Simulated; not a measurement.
## Simulated STM of Hf(0001)-c(4x2)-Cu, hcp site

What would an STM show on Hf(0001)-c(4x2)-Cu, hcp site at several biases?

Calculated with an electronic-structure code; plane-wave DFT, LDA, built-in PAW, in the first sound run; inputs show where later runs differ.

**1. The starting structure**

The cell holds 17 atoms: 16 Hf and 1 Cu. Its edges and angles: a = 6.400 Å, b = 5.543 Å, c = 27.121 Å, α = 90.0°, β = 90.0°, γ = 90.0°. Vacuum lies along c.

**2. Relaxing the slab**

The structure is relaxed first, because levels and dipoles at a surface follow the positions of the outer atoms.

Contents of input.yaml:

```yaml
crystal:
  lattice:
    - [6.4, 0.0, 0.0]
    - [0.0, 5.5425625842, 0.0]
    - [0.0, 0.0, 27.1211606158]
  atoms:
    - { symbol: Hf, position: [0.0, 0.33333333, 0.3134084164] }
    - { symbol: Hf, position: [0.25, 0.83333333, 0.3134084164] }
    - { symbol: Hf, position: [0.5, 0.33333333, 0.3134084164] }
    - { symbol: Hf, position: [0.75, 0.83333333, 0.3134084164] }
    - { symbol: Hf, position: [0.0, 0.0, 0.4067377557] }
    - { symbol: Hf, position: [0.25, 0.5, 0.4067377557] }
    - { symbol: Hf, position: [0.5, 0.0, 0.4067377557] }
    - { symbol: Hf, position: [0.75, 0.5, 0.4067377557] }
    - { symbol: Hf, position: [0.0, 0.33333333, 0.5000670949] }
    - { symbol: Hf, position: [0.25, 0.83333333, 0.5000670949] }
    - { symbol: Hf, position: [0.5, 0.33333333, 0.5000670949] }
    - { symbol: Hf, position: [0.75, 0.83333333, 0.5000670949] }
    - { symbol: Hf, position: [0.0, 0.0, 0.5933964342] }
    - { symbol: Hf, position: [0.25, 0.5, 0.5933964342] }
    - { symbol: Hf, position: [0.5, 0.0, 0.5933964342] }
    - { symbol: Hf, position: [0.75, 0.5, 0.5933964342] }
    - { symbol: Cu, position: [0.5, 0.3333333333, 0.6865915836] }
kpoints:
  mp_grid: { grid: [5, 5, 1] }
hamiltonian:
  xc: lda
scf:
  occupations: { method: fermi_dirac, width: 0.1 }
  convergence: { dr2_threshold: 1.0e-08 }
efield:
  axis: 3
  dipole_correction: true
  ramp_position: 0.97
  ramp_width: 0.06
relax:
  f_tol: 0.015
  max_steps: 90
  constraints: [{ sites: [0, 1, 2, 3, 4, 5, 6, 7] }]
output:
  write_potential: true
  write_density: true
  volumetric_format: npy
```

Command:

```bash
$ dft run input.yaml --threads 4 --pin off --max-ram 6144MiB --backend cpu --events-out ev --progress --plain --runs-dir out
```

Then come: images and spectra; the same run with other settings; A changed input: hamiltonian.dispersion = "d3bjatm". Settings of the main run: cutoff 420 eV, 10×12×1 k-mesh, Fermi-Dirac occupations, smearing width 0.05 eV, surface Hf(0001)-c(4x2)-Cu, hcp site, biases (-0.1, -0.5, -1, 0.1, 0.5, 1) V, heights (3.5) Å, PAW set soft 2.

Before running: what should come out for the filled states, sample bias -0.5 V, setpoint the mean density at 3.5 Å?

An odd count of 435 valence electrons without spin polarisation leaves states at the Fermi level. The bright spots lie over Cu in the filled states and over Cu in the empty states, with corrugations from 0.38 to 1.0 Å. Between 3 and 5 Å the density falls as exp(−2κz) with κ from 1.06 to 1.19 Å⁻¹, so the current drops by a factor of 8.4 to 11 per ångström.

```
work function                                                         : 4.41 eV
filled states, sample bias -0.1 V, setpoint the mean density at 3.5 Å : corrugation 0.45 Å, highest over Cu
filled states, sample bias -0.5 V, setpoint the mean density at 3.5 Å : corrugation 0.38 Å, highest over Cu
filled states, sample bias -1 V, setpoint the mean density at 3.5 Å   : corrugation 0.45 Å, highest over Cu
empty states, sample bias +0.5 V, setpoint the mean density at 3.5 Å  : corrugation 0.73 Å, highest over Cu
empty states, sample bias +1 V, setpoint the mean density at 3.5 Å    : corrugation 1.0 Å, highest over Cu
```

Windows of 0.1 eV or less hold few states of the mesh, so their images are sensitive to sampling. The Tersoff-Hamann model takes an s-wave tip and leaves out forces between tip and sample. The in-plane cell was held at the value typed in, not relaxed. Spin-orbit coupling is left out, which matters for the bands of elements this heavy.

Wall times in the study that this comes from, which may hold more runs than are used here (Hf16Cu, 17 atoms, cutoff 420 eV), all on 4 threads of Arm Neoverse V1, shared host:

| run | level | k-mesh | wall time |
| --- | --- | --- | --- |
| relaxation of atoms | LDA | 5×5×1 | 19 min |
| SCF and DOS | LDA | 10×12×1 | 25 min |
| SCF (altered settings) | LDA | 3×3×1 | 88 s |
| SCF (altered settings) | LDA with dispersion | 10×12×1 | 12 min |

[Logs are printed without paths, hosts, clocks, repeated set-up lines and the standing remarks that a program may print on its own settings, such as how far it seeks lower states.]

[Hosts, paths, dates, database ids (printed as entryN), source tags and the programs' standing remarks are cut or masked in the printed files.]
